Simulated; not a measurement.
# Transmission past a defect: armchair BN nanoribbon (N = 5, H edges), Al in place of one B, part 4 of 4

What does the defect do to the conductance?

DFT PBE, plane waves, PAW; relaxation of a wire's period (the session's first sound run).

So far. Step 2 (The relaxed wire): The cell's length comes to 4.390 Å with spin left out. Step 3 (The perfect wire): At the computed energy nearest the Fermi level there are 0 channels a spin; the gap is 4.44 eV.

**4. Relaxing the junction (continued)**

Level of this step: DFT PBE, plane waves, PAW; relaxation of a junction in a wire, ends held.

Step by step:

| step | energy less that of the first step (eV) | largest force component (eV/Å) |
| --- | --- | --- |
| 1 | 0.0000 | 11.0757 |
| 2 | -2.6073 | 5.1519 |
| 3 | -3.7249 | 0.5579 |
| 4 | -3.7986 | 0.4812 |
| 5 | -3.8491 | 0.2211 |
| 6 | -3.8794 | 0.1397 |
| 7 | -3.8901 | 0.2745 |
| 8 | -3.9124 | 0.1326 |
| 9 | -3.9338 | 0.1580 |
| 10 | -3.9547 | 0.1649 |
| 11 | -3.9621 | 0.0948 |
| 12 | -3.9661 | 0.0494 |
| 13 | -3.9694 | 0.1084 |
| 14 | -3.9702 | 0.0466 |

Forces are held to the 2 operations that the run works with; a distortion that breaks them can't arise in this run.

The atoms that moved most (Å):

| atom | dx | dy | dz | length |
| --- | --- | --- | --- | --- |
| N47 | 0.000 | 1.309 | 0.267 | 1.336 |
| B52 | 0.019 | 1.009 | 0.127 | 1.018 |
| B51 | -0.019 | 1.009 | 0.127 | 1.018 |
| N39 | -0.249 | 0.917 | -0.129 | 0.959 |
| N40 | 0.249 | 0.917 | -0.129 | 0.959 |
| N46 | 0.003 | 0.947 | 0.047 | 0.948 |
| N48 | -0.003 | 0.947 | 0.047 | 0.948 |
| B43 | -0.131 | 0.828 | 0.032 | 0.839 |

The largest force component on a free atom ends at 0.047 eV/Å, under the limit of 0.06. Al ends nearest to N at 1.75 Å, N at 1.76 Å and N at 1.76 Å. 16 atoms of the wire itself, hydrogen apart, moved by over 0.45 Å, up to 1.34 Å.

**5. Transmission**

This step: DFT PBE, plane waves, PAW; transmission of a junction in a wire.

The cell is now read as a scatterer between two semi-infinite leads, named by two sites one period apart. The scattering states in its self-consistent potential are matched to the leads' states at each energy. One point across is taken, as for a wire in vacuum.

Contents of input.yaml:

```yaml
crystal:
  lattice:
    - [14.015, 0.0, 0.0]
    - [0.0, 7.0, 0.0]
    - [0.0, 0.0, 30.733340329]
  atoms:
    - { symbol: B, position: [0.321700862, 0.5, 0.000501232] }
    - { symbol: B, position: [0.5, 0.5, 0.000196638] }
    - { symbol: B, position: [0.678299138, 0.5, 0.000501232] }
    - { symbol: "N", position: [0.324008076, 0.5, 0.046598562] }
    - { symbol: "N", position: [0.5, 0.5, 0.047693579] }
    - { symbol: "N", position: [0.675991924, 0.5, 0.046598562] }
    - { symbol: H, position: [0.261133892, 0.5, 0.062950106] }
    - { symbol: H, position: [0.738866108, 0.5, 0.062950106] }
    - { symbol: B, position: [0.410654166, 0.5, 0.071652696] }
    - { symbol: B, position: [0.589345834, 0.5, 0.071652696] }
    - { symbol: "N", position: [0.410131338, 0.5, 0.119157909] }
    - { symbol: "N", position: [0.589868662, 0.5, 0.119157909] }
    - { symbol: H, position: [0.245255947, 0.5, 0.125440691] }
    - { symbol: H, position: [0.754744053, 0.5, 0.125440691] }
    - { symbol: B, position: [0.321700862, 0.5, 0.143358375] }
    - { symbol: B, position: [0.5, 0.5, 0.143053781] }
    - { symbol: B, position: [0.678299138, 0.5, 0.143358375] }
    - { symbol: "N", position: [0.324008076, 0.5, 0.189455705] }
    - { symbol: "N", position: [0.5, 0.5, 0.190550722] }
    - { symbol: "N", position: [0.675991924, 0.5, 0.189455705] }
    - { symbol: H, position: [0.261133892, 0.5, 0.205807249] }
    - { symbol: H, position: [0.738866108, 0.5, 0.205807249] }
    - { symbol: B, position: [0.410654166, 0.5, 0.214509839] }
    - { symbol: B, position: [0.589345834, 0.5, 0.214509839] }
    - { symbol: "N", position: [0.410131338, 0.5, 0.262015052] }
    - { symbol: "N", position: [0.589868662, 0.5, 0.262015052] }
    - { symbol: H, position: [0.245255947, 0.5, 0.268297834] }
    - { symbol: H, position: [0.754744053, 0.5, 0.268297834] }
    - { symbol: B, position: [0.3212370585, 0.5085753084, 0.2853572222] }
    - { symbol: B, position: [0.5, 0.5185295613, 0.286349261] }
    - { symbol: B, position: [0.6787629415, 0.5085753084, 0.2853572222] }
    - { symbol: "N", position: [0.3218190273, 0.534283785, 0.330699611] }
    - { symbol: "N", position: [0.5, 0.5594679472, 0.3336707759] }
    - { symbol: "N", position: [0.6781809727, 0.534283785, 0.330699611] }
    - { symbol: H, position: [0.2584906793, 0.5444766308, 0.3465966344] }
    - { symbol: H, position: [0.7415093207, 0.5444766308, 0.3465966344] }
    - { symbol: B, position: [0.405429489, 0.5758928626, 0.3556492893] }
    - { symbol: B, position: [0.594570511, 0.5758928626, 0.3556492893] }
    - { symbol: "N", position: [0.3923459362, 0.6310444322, 0.4006777164] }
    - { symbol: "N", position: [0.6076540638, 0.6310444322, 0.4006777164] }
    - { symbol: H, position: [0.2322792819, 0.5880904487, 0.4169763708] }
    - { symbol: H, position: [0.7677207181, 0.5880904487, 0.4169763708] }
    - { symbol: B, position: [0.312345328, 0.6183569604, 0.430114902] }
    - { symbol: Al, position: [0.5, 0.6781486046, 0.4279991846] }
    - { symbol: B, position: [0.687654672, 0.6183569604, 0.430114902] }
    - { symbol: "N", position: [0.324254961, 0.6353303577, 0.476694761] }
    - { symbol: "N", position: [0.5, 0.6870445801, 0.4849609255] }
    - { symbol: "N", position: [0.675745039, 0.6353303577, 0.476694761] }
    - { symbol: H, position: [0.2624283027, 0.6160361003, 0.4935439187] }
    - { symbol: H, position: [0.7375716973, 0.6160361003, 0.4935439187] }
    - { symbol: B, position: [0.4092998828, 0.6442104075, 0.5043595975] }
    - { symbol: B, position: [0.5907001172, 0.6442104075, 0.5043595975] }
    - { symbol: "N", position: [0.4085691155, 0.6009973103, 0.5507291179] }
    - { symbol: "N", position: [0.5914308845, 0.6009973103, 0.5507291179] }
    - { symbol: H, position: [0.2440364746, 0.5818959595, 0.5560185484] }
    - { symbol: H, position: [0.7559635254, 0.5818959595, 0.5560185484] }
    - { symbol: B, position: [0.320385964, 0.5721277748, 0.5740350599] }
    - { symbol: B, position: [0.5, 0.5839955997, 0.5736575428] }
    - { symbol: B, position: [0.679614036, 0.5721277748, 0.5740350599] }
    - { symbol: "N", position: [0.3233787465, 0.5343465098, 0.6192062792] }
    - { symbol: "N", position: [0.5, 0.5450791855, 0.6201982359] }
    - { symbol: "N", position: [0.6766212535, 0.5343465098, 0.6192062792] }
    - { symbol: H, position: [0.2610339166, 0.5185812858, 0.6355859849] }
    - { symbol: H, position: [0.7389660834, 0.5185812858, 0.6355859849] }
    - { symbol: B, position: [0.4106092917, 0.5258809822, 0.6437069608] }
    - { symbol: B, position: [0.5893907083, 0.5258809822, 0.6437069608] }
    - { symbol: "N", position: [0.4101900177, 0.5031323212, 0.6907692304] }
    - { symbol: "N", position: [0.5898099823, 0.5031323212, 0.6907692304] }
    - { symbol: H, position: [0.2451440508, 0.4989473428, 0.6969512368] }
    - { symbol: H, position: [0.7548559492, 0.4989473428, 0.6969512368] }
    - { symbol: B, position: [0.321700862, 0.5, 0.714786946] }
    - { symbol: B, position: [0.5, 0.5, 0.714482353] }
    - { symbol: B, position: [0.678299138, 0.5, 0.714786946] }
    - { symbol: "N", position: [0.324008076, 0.5, 0.760884276] }
    - { symbol: "N", position: [0.5, 0.5, 0.761979293] }
    - { symbol: "N", position: [0.675991924, 0.5, 0.760884276] }
    - { symbol: H, position: [0.261133892, 0.5, 0.77723582] }
    - { symbol: H, position: [0.738866108, 0.5, 0.77723582] }
    - { symbol: B, position: [0.410654166, 0.5, 0.785938411] }
    - { symbol: B, position: [0.589345834, 0.5, 0.785938411] }
    - { symbol: "N", position: [0.410131338, 0.5, 0.833443623] }
    - { symbol: "N", position: [0.589868662, 0.5, 0.833443623] }
    - { symbol: H, position: [0.245255947, 0.5, 0.839726406] }
    - { symbol: H, position: [0.754744053, 0.5, 0.839726406] }
    - { symbol: B, position: [0.321700862, 0.5, 0.857644089] }
    - { symbol: B, position: [0.5, 0.5, 0.857339496] }
    - { symbol: B, position: [0.678299138, 0.5, 0.857644089] }
    - { symbol: "N", position: [0.324008076, 0.5, 0.903741419] }
    - { symbol: "N", position: [0.5, 0.5, 0.904836436] }
    - { symbol: "N", position: [0.675991924, 0.5, 0.903741419] }
    - { symbol: H, position: [0.261133892, 0.5, 0.920092963] }
    - { symbol: H, position: [0.738866108, 0.5, 0.920092963] }
    - { symbol: B, position: [0.410654166, 0.5, 0.928795553] }
    - { symbol: B, position: [0.589345834, 0.5, 0.928795553] }
    - { symbol: "N", position: [0.410131338, 0.5, 0.976300766] }
    - { symbol: "N", position: [0.589868662, 0.5, 0.976300766] }
    - { symbol: H, position: [0.245255947, 0.5, 0.982583549] }
    - { symbol: H, position: [0.754744053, 0.5, 0.982583549] }
kpoints:
  mp_grid: { grid: [1, 1, 3] }
scf:
  occupations: { method: fermi_dirac, width: 0.05 }
hamiltonian:
  xc: pbe
output:
  transmission:
    e_range: [-1.26, 1.26]
    de: 0.035
    kmesh: [1, 1]
    reduced_basis: true
    leads: [[84, 0]]
  dos: { projected: true, e_range: [-4, 3] }
  write_potential: true
  write_density: true
  volumetric_format: npy
  elf: true
basis:
  ecutwfc: "350 eV"
```

On the command line:

```bash
$ dft run input.yaml --threads 4 --pin off --max-ram 16384MiB --backend cpu --events-out ev --progress --plain --runs-dir out
```

Numbers of over 12 decimals in the logs are rounded to 6 here.

The log of the run:

```text
[...]
Crystal: 98 atoms, lattice volume = 3015.094 Å³
Basis set: ecut = 350 eV, 44835 PW (Γ)
Bands: 252, of which v1, the nominal top of the filled ones, is band 154 counted from 1 (153 counted from 0)
Symmetry: 2 space group operations
[...]
k-points: 2 of 3 (time reversal used)
[...]
SCF iter   1: F=—  HF=-19799.069411 eV  |F-HF|=—  |Δ(HF+E_count)|=         —  Δρ=2.76e-3  dr2=1.26e-1  ethr=1.77e-3  ⟨swp⟩=7.0  Hψ=2550  notcnv=0  defer=111
[...]
SCF iter   8: F=-19799.135295 eV  HF=-19799.135295 eV  |F-HF|=2.49e-8  |Δ(HF+E_count)|=   2.59e-7  Δρ=1.60e-6  dr2=6.94e-8  ethr=3.25e-11  ⟨swp⟩=26.5  Hψ=4373  notcnv=0
SCF 1 converged in 8 iterations: F = -19799.135295 eV  dr2 = 6.94e-8
[...]
transmission: 35 of 210 steps passed
transmission: 70 of 210 steps passed
[...]
transmission: 210 of 210 steps passed
WARN: The output density's exchange-correlation potential varies sharply where the density is thin. Do not read a vacuum level from v_tot or v_xc, or from such a field of the output density. On a cell that repeats whose density bears no net charge and no dipole along the vacuum's axis use v_es (v_loc + v_h of the components); under efield.dipole_correction with no amplitude use v_es + v_field, which holds any externa [...]
Second SCF, for the conductance: iteration 1, dr2 1.489e-7 eV
Second SCF, for the conductance: iteration 2, dr2 5.959e-8 eV
Second SCF, for the conductance: iteration 3, dr2 9.408e-9 eV
transmission: 35 of 210 steps passed
transmission: 70 of 210 steps passed
[...]
transmission: 210 of 210 steps passed
SCF converged after 8 iterations
Free energy (F): -19799.135295 eV
[...]
Internal energy: -19799.135295 eV  (E = F + TS)
E sigma→0 (E₀):  -19799.135295 eV
Fermi energy:    -1.344525 eV
[...]
--- Band table (eV) ---
  k-point 0: bands = [... 150 lower, -3.8238, -3.6501, -3.6347, -3.4060, 0.7288, 0.9327, 1.1303, 1.1989, ... 94 higher]
  k-point 1: bands = [... 150 lower, -3.8450, -3.8078, -3.5161, -3.4331, 0.7289, 0.9370, 1.0912, 1.2620, ... 94 higher]
--- Transmission ---
  basis      : 719 plane waves across, 35 finite elements along
  points     : 1, standing for a mesh of 1 x 1
[...]
crystal 0  : N5H4B5, at the sites [84, 0], period 4.3905 Å, over 18.19 Å; its Hamiltonian steps by up to 18.0 meV
[...]
channels       : 0.000000e0 a spin
[...]
slowest decay  : 0.3330 /Å at (0.0000, 0.0000)
  junction   : crystal 0 to crystal 0, 2.62 to 28.96 Å
    transmission   : 0.000000e0 a spin
[...]
```

Wall time 10 min (4 threads of Arm Neoverse V1, shared host); peak memory 6.3 GiB; 31 min of CPU time.

This step gave:

```
transmission at the energy nearest the Fermi level, one spin    : 0
step of the lead's Hamiltonian                                  : 18 meV
slowest decay in the lead at the energy nearest the Fermi level : 0.333 Å⁻¹
```

The transmission, one spin stays at 0 for energy from -1.26 to 1.26 eV.

The open channels of the lead, one spin stays at 0 for energy from -1.26 to 1.26 eV.

Projected DOS an atom over height of the atomic layer and energy from the Fermi level.  broadened by a Gaussian of 0.15 eV, since few k-points sample the long cell.

Ten even steps from '0' (0.00 states/eV) to '9' (1.51 states/eV), each cell a mean:
```
0000000000000000000000000000
0000000000000000000000000000
0000000000000000000000000000
0000000000000000000000000000
0000000000000000000000000000
0000000000000000000000000000
0000000000000000000000000000
0000000000000000000000000000
0000000000000000000000000000
0000000000000000000000000000
0000000000000000000000000000
0000000000000000000000000000
0000000000000000000000000000
0000000000000000000000000000
0101010101020101010101010101
0101010102040301010101010101
0101010102040501020102010201
1501150103031601150115011501
2801280129062401280128012801
1401140115062402140114021402
1202110101041403120212021102
1102110100020102110111021201
```
Columns: height of the atomic layer (Å) from 0.0123 to 30.1 (not evenly spaced); rows upwards: energy from the Fermi level (eV) from -3.98 to 1.47.

ELF in the ca plane at fractional y = 0.519, with atoms of B and N and H within 0.2 Å of it. It is the smooth field of the valence electrons, not physical close to the nuclei.

Values in units of 1e-1, 13 rows by 16 columns, each cell a mean:
```
0.0 0.0 0.2 0.1 0.0 0.0 0.0 0.0 0.0 0.0 0.0 0.0 0.0 0.0 0.0 0.0
0.0 0.6 6.9 3.8 0.0 0.0 3.6 3.7 0.0 0.0 1.4 5.5 0.6 0.0 0.2 4.9
5.2 1.9 9.8 6.6 0.9 1.1 7.9 8.2 0.9 4.5 4.2 9.9 2.7 3.9 2.0 9.5
8.4 2.3 7.0 5.2 5.3 3.5 6.1 6.6 5.5 8.6 3.6 8.4 4.9 7.8 4.0 8.1
6.7 3.6 6.0 3.9 6.9 3.4 4.9 4.7 5.9 6.4 3.8 5.9 5.1 6.4 3.9 5.9
5.4 4.6 6.7 2.0 2.4 3.6 7.1 5.6 3.4 4.5 6.4 6.5 2.8 5.4 4.8 6.2
7.1 2.3 2.8 2.1 4.9 2.4 3.2 4.1 7.0 6.6 2.2 4.8 6.0 6.1 3.4 4.8
5.1 5.0 7.1 2.1 2.6 3.9 7.5 5.6 2.8 4.0 6.9 6.3 2.4 5.1 4.9 6.0
6.5 2.8 5.2 4.3 7.3 3.1 4.1 4.2 6.5 6.5 2.8 5.3 5.8 6.1 3.5 5.4
9.1 2.5 8.2 5.6 4.4 3.5 7.1 7.5 4.7 9.1 4.2 9.5 4.4 8.2 4.2 9.1
3.6 1.6 9.8 6.6 0.5 0.6 7.6 7.9 0.5 2.9 3.9 9.8 2.4 2.5 1.4 9.3
0.0 0.4 5.3 2.7 0.0 0.0 2.4 2.4 0.0 0.0 0.8 3.8 0.4 0.0 0.1 3.4
0.0 0.0 0.0 0.0 0.0 0.0 0.0 0.0 0.0 0.0 0.0 0.0 0.0 0.0 0.0 0.0
```
Columns run along c (16.0 Å, from fractional 0.34 to 0.86 of the cell), rows up along a (14.0 Å). Atoms in or near the plane, at fractional coordinates: H at (0.35, 0.26), H at (0.35, 0.74), N at (0.62, 0.32), N at (0.62, 0.50), N at (0.62, 0.68), H at (0.64, 0.26), H at (0.64, 0.74), B at (0.64, 0.41), B at (0.64, 0.59), N at (0.69, 0.41), N at (0.69, 0.59), H at (0.70, 0.25), H at (0.70, 0.75), B at (0.71, 0.32) and more.

Valence density in the ca plane at fractional y = 0.519, with atoms of B and N and H within 0.2 Å of it. It is the smooth field of the valence electrons, not physical close to the nuclei.

Ten even steps from '0' (0.0 e/Å³) to '9' (3.5 e/Å³), each cell a mean:
```
00000000000000000000000000000000000000000000
00000000000000000000000000000000000000000000
00000000000000000000000000000000000000000000
00000000000000000000000000000000000000000000
00000000000000000000000000000000000000000000
00011000122100011000022100011000001100000000
12354100123211355100023212354100001100000000
35995100012125996100012135996100000001111000
12564211344212464211244212464211111000011000
00122125896200122124897200012111111000000001
11233212565211233212465211122110000000000000
24896200122124796200122123685200000000000000
23675201133123675210123222464200000000000000
00122124786200122123786200112111110000000000
00122124786200122123686200122111111000000001
24785100123124785200123224685200011000111000
24885100012124786100012125895100000000111000
01134100133111134100133211234100001100000000
00000000011000000000011000000000001000000000
00000000000000000000000000000000000000000000
00000000000000000000000000000000000000000000
00000000000000000000000000000000000000000000
00000000000000000000000000000000000000000000
00000000000000000000000000000000000000000000
```
Columns run along c (16.0 Å, from fractional 0.02 to 0.54 of the cell), rows up along a (14.0 Å). Atoms in or near the plane, at fractional coordinates: N at (0.05, 0.32), N at (0.05, 0.50), N at (0.05, 0.68), H at (0.06, 0.26), H at (0.06, 0.74), B at (0.07, 0.41), B at (0.07, 0.59), N at (0.12, 0.41), N at (0.12, 0.59), H at (0.13, 0.25), H at (0.13, 0.75), B at (0.14, 0.32), B at (0.14, 0.50), B at (0.14, 0.68) and more.

Electrostatic potential energy in the ca plane at fractional y = 0.519, with atoms of B and N and H within 0.2 Å of it. With pseudopotentials it is smooth inside the atoms' cores, unlike the true potential.

Ten even steps from '0' (-57 eV) to '9' (2 eV), each cell a mean:
```
99999999999999999999999999999999999999999999
99999999999999999999999999999999999999999999
99999999999999999999999999999999999999999999
99999999999999999999999999999999999999999999
99999999999999999999999999999999999999999999
98999999999998999996699964899996699964899997
98889999999998678753489986568753599986568753
98779999999985236201699983015201799984005300
99899999999987678644578765457644578865457644
89999999889866899973016201699983015300689984
99999999999987889875347634678875347634678875
98889999999986447301689973016301689984016401
99889999999987568523689874237523689875237522
99999999889867899974126312689984126412689985
89999999889867899874126412689874126412689875
98889999999986457413689874236412689975236412
98779999999986237301699984026302799984115411
99899999999998889873389975789874489975789874
98999999999999999998899976999998899976899998
99999999999999999999999999999999999999999999
99999999999999999999999999999999999999999999
99999999999999999999999999999999999999999999
99999999999999999999999999999999999999999999
99999999999999999999999999999999999999999999
```
Columns run along c (16.0 Å, from fractional 0.41 to 0.93 of the cell; values clipped at the 3rd and 97th percentile), rows up along a (14.0 Å). Atoms in or near the plane, at fractional coordinates: N at (0.62, 0.32), N at (0.62, 0.50), N at (0.62, 0.68), H at (0.64, 0.26), H at (0.64, 0.74), B at (0.64, 0.41), B at (0.64, 0.59), N at (0.69, 0.41), N at (0.69, 0.59), H at (0.70, 0.25), H at (0.70, 0.75), B at (0.71, 0.32), B at (0.71, 0.50), B at (0.71, 0.68) and more.

The transmission at the computed energy nearest the Fermi level is 0, with 0 channels a spin open in the lead. The lead's Hamiltonian steps by 18.0 meV, which the program lets pass, though it counts in the error estimate.

**6. Summary of results**

The undoped leads have a gap, so the conductance at their level is exponentially small; the transmission in the bands is what a gate or doping would reach. Transport is coherent and elastic here: the atoms are frozen, so scattering by vibrations plays no part. With Al in place of one B several atoms of the wire itself moved far in the relaxation, so the changed stretch between the held leads may scatter as well as the defect. The free region is short: held atoms still bear up to 0.5 eV/Å after a relaxation. A cutoff under the files' recommended one was taken to save time; its effect on T(E) was not tested here.

[Logs are printed without paths, hosts, clocks, repeated set-up lines and the standing remarks that a program may print on its own settings, such as how far it seeks lower states.]

[Hosts, paths, dates, database ids (printed as entryN), source tags and the programs' standing remarks are cut or masked in the printed files.]
